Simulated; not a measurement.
**Screened interactions in KCrF3 (cubic perovskite) (Pm-3m)**

Wanted: the parameters of a Hubbard-Kanamori model for KCrF3 (cubic perovskite) (Pm-3m).

Main program and level: unnamed code; non-magnetic LDA, then constrained RPA, plane waves, PAW.

The structure was built from a prototype and need not be the compound's stable phase.

## 1. The structure

The structure is cubic, space group Pm-3m (No. 221). Conventional cell: a = 3.901 Å, b = 3.901 Å, c = 3.901 Å, α = 90.00°, β = 90.00°, γ = 90.00°. Nearest to K lie 12 F at 2.76 Å. Nearest to Cr lie 6 F at 1.95 Å. Nearest to F lie 2 Cr at 1.95 Å and 4 K at 2.76 Å. Farther neighbours and most contacts between anions are not listed.

As a file:

```cif
data_structure
_symmetry_space_group_name_H-M 'Pm-3m'
_symmetry_Int_Tables_number 221
_cell_length_a 3.9009
_cell_length_b 3.9009
_cell_length_c 3.9009
_cell_angle_alpha 90.000
_cell_angle_beta 90.000
_cell_angle_gamma 90.000
_cell_volume 59.36
loop_
_atom_site_label
_atom_site_type_symbol
_atom_site_symmetry_multiplicity
_atom_site_Wyckoff_symbol
_atom_site_fract_x
_atom_site_fract_y
_atom_site_fract_z
_atom_site_occupancy
K1 K 1 a 0.00000 0.00000 0.00000 1
Cr1 Cr 1 b 0.50000 0.50000 0.50000 1
F1 F 3 c 0.00000 0.50000 0.50000 1
```

The structure was relaxed with LDA. The structure type comes from a generator and need not be one that this composition takes. The structure was generated from a model, not taken from a measurement. The runs that relaxed it are not among those shown. The program's search for lower electronic states was switched off, so nothing shows that the state found is the lowest. The default PAW set here is soft_2. Its files were made with PBE.

## 2. LDA bands and orbital weights

This step: DFT, LDA, plane waves, PAW.

Input file input.yaml:

```yaml
crystal:
  lattice:
    - [0.0, -3.90088595, 0.0]
    - [0.0, 0.0, 3.90088595]
    - [-3.90088595, 0.0, 0.0]
  atoms:
    - { symbol: K, position: [0.0, 0.0, 0.0] }
    - { symbol: Cr, position: [0.5, 0.5, 0.5] }
    - { symbol: F, position: [0.5, 0.5, 0.0] }
    - { symbol: F, position: [0.5, 0.0, 0.5] }
    - { symbol: F, position: [0.0, 0.5, 0.5] }
kpoints:
  mp_grid: { grid: [8, 8, 8] }
  band_path:
    path:
      - [[0.0, 0.0, 0.0], [0.0, 0.5, 0.0], [0.5, 0.5, 0.0], [0.0, 0.0, 0.0], [0.5, 0.5, 0.5], [0.0, 0.5, 0.0]]
      - [[0.5, 0.5, 0.5], [0.5, 0.5, 0.0]]
    npoints: 10
hamiltonian:
  xc: lda
scf:
  occupations: { method: gaussian, width: 0.08 }
  n_extra_bands: 19
  max_iter: 150
  lower_state_search: "off"
output:
  eigenvalues: true
  forces: true
  stress: true
  fatbands: true
  write_density: true
  write_potential: true
  elf: true
  volumetric_format: npy
```

Run with:

```bash
$ dft run input.yaml --threads 4 --pin off --max-ram 9216MiB --backend cpu --events-out ev --progress --plain --runs-dir out
```

Numbers of over 12 decimals in the logs are rounded to 6 here.

What it wrote:

```text
scf.n_extra_bands = 19 over 22 filled bands (N_el = 44.0): the run solves 41 bands
Engine: dft, aarch64-unknown-linux-gnu
Pseudopotentials: kind: paw
Pseudopotential: K, paw, valence charge 9, recommended cutoff 420 eV (normal), K.paw
Pseudopotential: Cr, paw, valence charge 14, recommended cutoff 420 eV (normal), Cr.paw
Pseudopotential: F, paw, valence charge 7, recommended cutoff 420 eV (normal), F.paw
Functional definition: SPW92
  exchange = slater_x
  correlation = pw_c
Crystal: 5 atoms, lattice volume = 59.359 Å³
Basis set: ecut = 420 eV, 1189 PW (Γ)
Bands: 41, of which v1, the nominal top of the filled ones, is band 22 counted from 1 (21 counted from 0)
Symmetry: 48 space group operations
Space group: Pm-3m (ITA 221), of the structure as read, at distance tolerance 3.9e-5 Å
k-points: 35 of 512
Non-local potential: K, projectors of the file, l = 0: 3, l = 1: 2, l = 2: 2
Non-local potential: Cr, projectors of the file, l = 0: 3, l = 1: 2, l = 2: 3, l = 3: 1
Non-local potential: F, projectors of the file, l = 0: 2, l = 1: 2, l = 2: 1
PAW form: soft (Blöchl's): semilocal exchange-correlation on the pseudo side does not see the compensation charge
PAW frozen core: K, regenerated for the run's functional, and the local potential with it (the file was generated under x = pbe(κ = 0.804, μ = 0.219515), c = pbe(β = 0.066725))
PAW frozen core: Cr, regenerated for the run's functional, and the local potential with it (the file was generated under x = pbe(κ = 0.804, μ = 0.219515), c = pbe(β = 0.066725))
PAW frozen core: F, regenerated for the run's functional, and the local potential with it (the file was generated under x = pbe(κ = 0.804, μ = 0.219515), c = pbe(β = 0.066725))
PAW one-centre angular grid: K, 110 points (default); XC on 64 Gauss nodes
PAW one-centre angular grid: Cr, 590 points (default); XC on 64 Gauss nodes
PAW one-centre angular grid: F, 110 points (default); XC on 64 Gauss nodes
Initial density: superposition of atomic densities (neutral atoms: chi_scale 0, normalization atom), corrected by the library's trained network
Initial wavefunctions: pseudopotential atomic-orbital guess
Functional: x = slater, c = lda
SCF iter   1: F=—  HF=-7203.025612 eV  |F-HF|=—  |Δ(HF+E_count)|=         —  Δρ=2.18e-2  dr2=1.84e-1  ethr=1.77e-3  ⟨swp⟩=5.1  Hψ=6068  notcnv=0  defer=260
preconditioner: auto → LDOS  [metal: Δε(μ)=0.055 eV  Ē_g=20.601 eV  σ=0.080 eV  W_gap=0.36  n_scr=18 (ndim 8)  ℏωp=28.1 eV  f_vac=0.044  D(μ)=6.15/eV (n_scr^D=80)  β→1.0]
SCF iter   2: F=—  HF=-7202.988614 eV  |F-HF|=—  |Δ(HF+E_count)|=   3.70e-2  Δρ=1.52e-2  dr2=6.17e-2  ethr=4.17e-4  ⟨swp⟩=2.1  Hψ=2703  notcnv=0  defer=360
SCF iter   3: F=—  HF=-7202.966842 eV  |F-HF|=—  |Δ(HF+E_count)|=   2.18e-2  Δρ=2.10e-3  dr2=1.89e-3  ethr=1.40e-4  ⟨swp⟩=2.0  Hψ=2148  notcnv=0  defer=360
SCF iter   4: F=—  HF=-7202.966397 eV  |F-HF|=—  |Δ(HF+E_count)|=   4.45e-4  Δρ=7.53e-4  dr2=3.29e-4  ethr=4.31e-6  ⟨swp⟩=2.2  Hψ=1532  notcnv=0  defer=360
SCF iter   5: F=—  HF=-7202.966348 eV  |F-HF|=—  |Δ(HF+E_count)|=   4.86e-5  Δρ=4.59e-4  dr2=1.40e-4  ethr=7.47e-7  ⟨swp⟩=1.1  Hψ=1083  notcnv=0  defer=360
SCF iter   6: F=—  HF=-7202.966318 eV  |F-HF|=—  |Δ(HF+E_count)|=   3.09e-5  Δρ=2.05e-4  dr2=2.43e-5  ethr=3.19e-7  ⟨swp⟩=1.8  Hψ=1147  notcnv=0  defer=360
SCF iter   7: F=—  HF=-7202.966310 eV  |F-HF|=—  |Δ(HF+E_count)|=   7.60e-6  Δρ=4.82e-5  dr2=1.07e-6  ethr=5.53e-8  ⟨swp⟩=2.0  Hψ=1655  notcnv=0  defer=360
SCF iter   8: F=-7202.966310 eV  HF=-7202.966310 eV  |F-HF|=7.07e-9  |Δ(HF+E_count)|=   6.12e-8  Δρ=6.71e-6  dr2=1.78e-8  ethr=2.27e-10  ⟨swp⟩=13.0  Hψ=10189  notcnv=0
SCF 1 converged in 8 iterations: F = -7202.966310 eV  dr2 = 1.78e-8
  greatest PAW one-centre occupation: 1.000 electrons in one spin orbital (limit 2), on the Cr atom at site 1 (counted from 0), in its partial waves of l = 0
NSCF: frozen V_eff on 62 k-points
SCF converged after 8 iterations
Free energy (F): -7202.966310 eV
Harris-Foulkes:  -7202.966310 eV  (|F-HF|=7.07e-9)
Internal energy: -7202.946561 eV  (E = F + TS)
E sigma→0 (E₀):  -7202.956435 eV
Entropy (-TS):   -0.019749 eV (-3.950 meV/atom)
Fermi energy:    10.835095 eV
--- Per-component energies (eV) ---
  E_band       = -385.888895
  E_kinetic    = 1217.146098
  E_local      = -3941.362755  (includes V_loc(G=0)·N_el)
  E_nonlocal   = 331.671890
  E_hartree    = 1562.581130
  E_xc         = -505.103237
  E_vxc        = -643.630293  (∫ρ·V_xc dr)
  E_paw        = -2448.852198  (= ΣΔE_a)
  E_vpaw       = -474.874613  (= ΣTr[D̂ρ^β])
  E_aug_tail   = 0.006836  (compensation charges beyond the density's cutoff)
  E_ewald      = -3419.996705
  E_core_change = 0.962380  (= ΣΔE_core)
  E_smearing   = -0.019749  (= −TS)
  E_closure    = 0.000000  (closes the sum)
  Σ components = -7202.966310   (vs F -7202.966310, Δ=0.00e0)
--- Forces (eV/Å), atoms counted from 1 ---
  atom   1  K     -0.00000000     0.00000000     0.00000000
  atom   2  Cr    -0.00000000    -0.00000000     0.00000000
  atom   3  F     -0.00000000    -0.00000000    -0.00000000
  atom   4  F     -0.00000000    -0.00000000     0.00000000
  atom   5  F     -0.00000000     0.00000000     0.00000000
  max |Σ_I F_I| component: 9.33e-29 eV/Å
--- Stress (GPa, compression-positive) ---
        0.062484      -0.000000       0.000000
        0.000000       0.062484       0.000000
        0.000000       0.000000       0.062484
  P = ⅓ Tr σ = 0.0625 GPa (0.625 kbar)
--- Band table (eV; the first three rows and the last of 35) ---
  k-point 0: bands = [... 18 lower, 3.7670, 3.7670, 9.8301, 9.8301, 9.8301, 11.1242, 11.1242, 12.1701, ... 15 higher]
  k-point 1: bands = [... 18 lower, 3.7221, 3.7221, 9.8433, 9.9652, 9.9652, 11.1282, 11.3478, 12.4651, ... 15 higher]
  k-point 2: bands = [... 18 lower, 3.6337, 3.6337, 9.8758, 10.2878, 10.2878, 11.1368, 11.7868, 13.2699, ... 15 higher]
  k-point 34: bands = [... 18 lower, 4.1402, 4.1402, 11.3208, 11.3208, 11.3208, 13.6069, 13.6069, 15.1368, ... 15 higher]
```

Run time: 2.5 s. Hardware: 4 threads of Arm Neoverse V2, shared host; peak memory 0.4 GiB; 9.2 s of CPU time.

In the SCF lines HF is the Harris–Foulkes energy and dr2 the Hartree energy of the density residual, in eV; the loop may stop once dr2 is under the threshold and the program's other checks hold. Hψ counts applications of the Hamiltonian.

Numbers from this step:

| Item | Value |
| --- | --- |
| pressure | 0.06248 GPa |

The electronic bands at the labelled points (eV, zero at the Fermi level):

```
    point  band 19  band 20  band 21  band 22  band 23  band 24  band 25  band 26
        Γ    -7.07    -7.07    -1.00    -1.00    -1.00     0.29     0.29     1.33
  halfway    -7.20    -7.20    -0.96    -0.55    -0.55     0.30     0.95     2.43
        X    -7.30    -7.30    -0.91    -0.09    -0.09     0.31     1.45     3.86
  halfway    -7.55    -7.01    -0.50    -0.09     0.17     0.67     2.06     4.59
        M    -7.61    -6.72    -0.09    -0.09     0.46     0.79     2.77     4.97
  halfway    -7.44    -7.10    -0.52    -0.52    -0.21     0.61     1.50     3.23
        Γ    -7.07    -7.07    -1.00    -1.00    -1.00     0.29     0.29     1.33
  halfway    -7.19    -7.06    -0.21    -0.19    -0.19     1.50     1.50     3.73
        R    -6.69    -6.69     0.49     0.49     0.49     2.77     2.77     4.30
  halfway    -7.11    -6.96    -0.18     0.15     0.19     1.49     2.21     4.87
        X    -7.30    -7.30    -0.91    -0.09    -0.09     0.31     1.45     3.86
jump to R    -6.69    -6.69     0.49     0.49     0.49     2.77     2.77     4.30
  halfway    -7.04    -6.71     0.17     0.17     0.47     1.79     2.77     4.66
        M    -7.61    -6.72    -0.09    -0.09     0.46     0.79     2.77     4.97
```

Of the projections kept (Cr 3d, F 2p), the largest for each band there; the rest of the weight can lie on other orbitals:

```
point    band 19    band 20     band 21     band 22     band 23     band 24     band 25    band 26
    Γ  F 2p 0.98  F 2p 0.98  Cr 3d 0.99  Cr 3d 0.99  Cr 3d 0.99  Cr 3d 0.90  Cr 3d 0.90          -
    X  F 2p 0.99  F 2p 0.99  Cr 3d 1.00  Cr 3d 0.91  Cr 3d 0.91  Cr 3d 0.90  Cr 3d 0.78  F 2p 0.08
    M  F 2p 0.96  F 2p 1.00  Cr 3d 0.90  Cr 3d 0.90  Cr 3d 0.82  Cr 3d 0.86  Cr 3d 0.76  F 2p 0.07
    Γ  F 2p 0.98  F 2p 0.98  Cr 3d 0.99  Cr 3d 0.99  Cr 3d 0.99  Cr 3d 0.90  Cr 3d 0.90          -
    R  F 2p 1.00  F 2p 1.00  Cr 3d 0.84  Cr 3d 0.84  Cr 3d 0.84  Cr 3d 0.76  Cr 3d 0.76          -
    X  F 2p 0.99  F 2p 0.99  Cr 3d 1.00  Cr 3d 0.91  Cr 3d 0.91  Cr 3d 0.90  Cr 3d 0.78  F 2p 0.08
```

Electrostatic potential energy in the ac plane at fractional y = 0.500, with atoms of Cr and F within 0.2 Å of it. With pseudopotentials it is smooth inside the atoms' cores, unlike the true potential.

Ten even steps from '_' (-37 eV) to '@' (12 eV), each cell a mean:
```
@@@@@@@@@@==____..**@@@@@@@@
@@@@@@@@@@##==::==%%@@@@@@@@
@@@@@@@@@@@@%%##%%@@@@@@@@@@
@@@@@@@@@@##**++**%%@@@@@@@@
++**@@@@##==::::--++%%@@%%**
__..**%%++::......--**%%==..
____==##==........::++##::__
__..++%%++::......::**%%==__
--==%%%%##--::..::==##@@##==
%%@@@@@@%%##++==++##@@@@@@@@
@@@@@@@@@@%%%%##%%@@@@@@@@@@
@@@@@@@@@@%%++==**@@@@@@@@@@
@@@@@@@@@@==..__..**@@@@@@@@
@@@@@@@@%%--______++@@@@@@@@
```
Columns run along a (3.9 Å; values clipped at the 3rd and 97th percentile), rows up along c (3.9 Å). Atoms in or near the plane, at fractional coordinates: Cr at (0.50, 0.50), F at (0.50, 0.00), F at (0.00, 0.50).

ELF in the ac plane at fractional y = 0.500, with atoms of Cr and F within 0.2 Å of it. It is the smooth field of the valence electrons, not physical close to the nuclei.

Ten even steps from '_' (0.01) to '@' (0.95), each cell a mean:
```
______--**%%##**##%%++::____
______..==##%%%%%%**--______
::..____..--======::..____::
**++::____..____....__..--++
%%%%++....--======::..::**%%
##%%##::..**%%@@%%==..==%%##
==####--..**@@@@@@==__==%%**
**####::..**%%@@%%==__==%%##
%%%%**::..==******--..--##%%
##**--..__..........__..==**
--::..__..::::--::..____..--
______..--**######++::______
______::**%%####%%%%++..____
______--##%%**==##%%**::____
```
Columns run along a (3.9 Å), rows up along c (3.9 Å). Atoms in or near the plane, at fractional coordinates: Cr at (0.50, 0.50), F at (0.50, 0.00), F at (0.00, 0.50).

## 3. Constrained RPA: Cr t2g, bands v2 to c1, 4×4×4 mesh, medium accuracy

Constrained RPA screens the interaction with every transition except those inside the target bands, which a later many-body model would treat itself.

This step: constrained RPA on LDA, plane waves, PAW.

input.yaml, the sections that differ from step 2:

```yaml
kpoints:
  mp_grid: { grid: [8, 8, 8] }
output:
  crpa:
    kmesh: [4, 4, 4]
    target_bands: [v2, c1]
    projections: [{ species: Cr, l: d, shell: 3, orbitals: [dxz, dyz, dxy] }]
  local_orbitals:
    kmesh: [8, 8, 8]
    orbitals: [{ species: Cr, l: d, shell: 3, orbitals: [dxz, dyz, dxy] }]
    window: { bands: [v2, c1] }
    seedname: lo
# crystal, hamiltonian, scf: as in step 2
```

What it wrote:

```text
[...]
Crystal: 5 atoms, lattice volume = 59.359 Å³
Basis set: ecut = 420 eV, 1189 PW (Γ)
Bands: 41, of which v1, the nominal top of the filled ones, is band 22 counted from 1 (21 counted from 0)
Symmetry: 48 space group operations
[...]
k-points: 35 of 512
[...]
SCF iter   1: F=—  HF=-7203.025612 eV  |F-HF|=—  |Δ(HF+E_count)|=         —  Δρ=2.18e-2  dr2=1.84e-1  ethr=1.77e-3  ⟨swp⟩=5.1  Hψ=6068  notcnv=0  defer=260
[...]
SCF iter   8: F=-7202.966310 eV  HF=-7202.966310 eV  |F-HF|=7.14e-9  |Δ(HF+E_count)|=   6.14e-8  Δρ=6.72e-6  dr2=1.79e-8  ethr=2.27e-10  ⟨swp⟩=8.1  Hψ=6861  notcnv=0
SCF 1 converged in 8 iterations: F = -7202.966310 eV  dr2 = 1.79e-8
[...]
NSCF: frozen V_eff on 38 k-points
[...]
cRPA screening: q 1/64
cRPA screening: q 2/64
cRPA screening: q 8/64 (q-point 3)
cRPA screening: q 11/64 (q-point 6)
cRPA screening: q 23/64 (q-point 7)
cRPA screening: q 35/64 (q-point 11)
cRPA screening: q 38/64 (q-point 22)
cRPA screening: q 46/64 (q-point 23)
cRPA screening: q 58/64 (q-point 27)
cRPA screening: q 64/64 (q-point 43)
SCF converged after 8 iterations
Free energy (F): -7202.966310 eV
[...]
Internal energy: -7202.946561 eV  (E = F + TS)
E sigma→0 (E₀):  -7202.956435 eV
Entropy (-TS):   -0.019749 eV (-3.950 meV/atom)
Fermi energy:    10.835095 eV
[...]
--- Band table (eV; the first three rows and the last of 35) ---
  k-point 0: bands = [... 18 lower, 3.7670, 3.7670, 9.8301, 9.8301, 9.8301, 11.1242, 11.1242, 12.1701, ... 15 higher]
  k-point 1: bands = [... 18 lower, 3.7221, 3.7221, 9.8433, 9.9652, 9.9652, 11.1282, 11.3478, 12.4651, ... 15 higher]
  k-point 2: bands = [... 18 lower, 3.6337, 3.6337, 9.8758, 10.2878, 10.2878, 11.1368, 11.7868, 13.2699, ... 15 higher]
  k-point 34: bands = [... 18 lower, 4.1402, 4.1402, 11.3208, 11.3208, 11.3208, 13.6069, 13.6069, 15.1368, ... 15 higher]
--- cRPA (band scheme, projected local orbitals): target bands 21..23 (1-based), 3 Wannier function(s), 4×4×4 mesh, 46 bands' worth read of 51 solved, ecut_chi 136.0 eV, v(q+G=0) probe_charge, pair densities all_electron ---
  bands read: the sum over 46 bands ends inside a degenerate multiplet in 25 slots, whose members it reads at an even weight; the widest, k=0: bands 45 to 47 (counted from 1) at 2/3 each
  χ-basis size per q: N_G = 203..228
  window electrons = 4.0000, filled by tetrahedron_uncorrected; constrained ε̄⁻¹(q = 0, 0) head = 0.357886; min gauge Gram eig = 0.8196
  Kanamori averages over each shell's own Wannier functions (sites counted from 0, functions from 1):
    Site 1, 3D, 3 of 5 d orbitals (Wannier functions 1, 2, 3; wannier90's mr 2, 3, 5):
      screened: U = 6.6324 eV, U' = 5.5509 eV, J = 0.5040 eV
      screened, to within: U = 5.1e-3 eV, U' = 5.1e-3 eV, J = 6.9e-4 eV
      bare: V = 18.9328 eV, V' = 17.5419 eV, J = 0.6901 eV
  Hermiticity witness max|P − P†| over intra, direct and exchange elements: 5.33e-15 eV (screened), 1.71e-19 eV (bare)
  Reality witness max|Im| over intra, direct and exchange elements: 9.56e-20 eV (screened), 1.05e-19 eV (bare)
```

The job ended after 30 s (4 threads; peak memory 0.53 GiB).

Numbers from this step:

- U: 6.632 eV
- U prime (inter-orbital): 5.551 eV
- J: 0.5040 eV
- bare V: 18.93 eV
- bare J: 0.6901 eV
- stated bound on U: 0.005037 eV
- U over bare V: 0.3503
- electrons in the window: 4.000
- head of the constrained inverse dielectric matrix: 0.3579
- least eigenvalue of the projection's overlap: 0.8196
- target functions: 3
- bands in the sums: 46
- r.m.s. miss of the model bands: 6.70e-5 eV
- width of the target bands: 1.491 eV
- weight of the projected orbitals in the window: 0.9061

On the Cr t2g shell, screening brings the on-site interaction from 18.9 eV down to U = 6.63 eV.

Kanamori averages over each shell's functions. Crpa shells, by row:

```
site  element  shell  orbitals  U (eV)  U' (eV)  J (eV)  bare V (eV)  bare V' (eV)  bare J (eV)  bound on U (eV)
   2       Cr     3D         3   6.632    5.551   0.504        18.93         17.54       0.6901         0.005037
```

Density-density elements U_iijj, eV. U matrix, by row:

```
orbital  Cr2 dxz  Cr2 dyz  Cr2 dxy
Cr2 dxz    6.632    5.551    5.551
Cr2 dyz    5.551    6.632    5.551
Cr2 dxy    5.551    5.551    6.632
```

Exchange elements U_ijji, eV. J matrix, by row:

```
orbital  Cr2 dxz  Cr2 dyz  Cr2 dxy
Cr2 dxz        -    0.504    0.504
Cr2 dyz    0.504        -    0.504
Cr2 dxy    0.504    0.504        -
```

Projected local orbitals of the target window. The electronic bands at the labelled points (eV, zero at the Fermi level; # counts the bands kept):

```
    point     #1     #2     #3
        Γ  -1.00  -1.00  -1.00
  halfway  -0.96  -0.55  -0.55
        X  -0.91  -0.09  -0.09
  halfway  -0.50  -0.09   0.17
        M  -0.09  -0.09   0.46
  halfway  -0.52  -0.52  -0.21
        Γ  -1.00  -1.00  -1.00
  halfway  -0.21  -0.19  -0.19
        R   0.49   0.49   0.49
  halfway  -0.18   0.15   0.19
        X  -0.91  -0.09  -0.09
jump to R   0.49   0.49   0.49
  halfway   0.17   0.17   0.47
        M  -0.09  -0.09   0.46
```

The same for Kohn-Sham, solved directly:

```
point     #1     #2     #3
    Γ  -1.00  -1.00  -1.00
    X  -0.91  -0.09  -0.09
    M  -0.09  -0.09   0.46
    Γ  -1.00  -1.00  -1.00
    R   0.49   0.49   0.49
    X  -0.91  -0.09  -0.09
    R   0.49   0.49   0.49
    M  -0.09  -0.09   0.46
```

The first set of electronic bands as a text plot (rows in eV):

```
    0.5 |              **                    *****        *******
    0.4 |             *                          **
    0.3 |            *   *                  *    **        *
    0.3 |           *                              *        *
    0.2 |                 *                *      * *
    0.1 |                                           *        *
    0.1 |          *                                 *
    0.0 |         *        **            **        *  *       *
    0.0 |                                              *       *
   -0.1 |      **********                               **      *
   -0.2 |             *  *              *           *
   -0.2 |                    *          *
   -0.3 |     *      *    *
   -0.4 |           *
   -0.4 |    *             ** *        *             *
   -0.5 |
   -0.5 |   *                *
   -0.6 |          *                                  *
   -0.7 |                     **     **
   -0.7 |         *
   -0.8 |  *                   *                       *
   -0.8 |                       *   *                   *
   -0.9 | *   ****              *                        *
   -1.0 |*****                   ***
         Γ      X      M          Γ            R        X|R     M
```

Onsite levels, by row:

```
orbital  level less Fermi level (eV)
Cr2 dxz                      -0.1795
Cr2 dyz                      -0.1795
Cr2 dxy                      -0.1795
```

Largest distinct elements between sites. Hoppings, by row:

```
   from       to     cell  distance (Å)    t (eV)
Cr2 dyz  Cr2 dyz    0 1 0         3.901    -0.176
Cr2 dyz  Cr2 dyz   1 -1 0         5.517   -0.0186
Cr2 dxz  Cr2 dxz   -1 0 0         3.901   -0.0066
Cr2 dxz  Cr2 dxz   0 0 -2         7.802    0.0033
Cr2 dxy  Cr2 dxy    1 1 0         5.517   -0.0025
Cr2 dxy  Cr2 dyz  0 -1 -1         5.517   -0.0022
Cr2 dyz  Cr2 dyz    1 1 1         6.757   -0.0017
Cr2 dxy  Cr2 dxy   -1 0 2         8.723   -0.0015
Cr2 dxz  Cr2 dxy  1 -1 -1         6.757   -0.0012
Cr2 dyz  Cr2 dyz   -2 2 0         11.03  -5.00e-4
Cr2 dyz  Cr2 dxy  2 -1 -1         9.555  -3.00e-4
Cr2 dxz  Cr2 dyz   2 0 -1         8.723   2.00e-4
```

(Continued in part 2 of 3.)

[Paths, hosts, dates, memory and timing lines, banners, echoed tables and standing remarks are left out of the program output.]

[Logs are printed without paths, hosts, clocks, repeated set-up lines and the standing remarks that a program may print on its own settings, such as how far it seeks lower states.]

[Runs of the session that timed out or met a known fault of the program may be left out.]

[Hosts, paths, dates, database ids (printed as entryN), source tags and the programs' standing remarks are cut or masked in the printed files.]
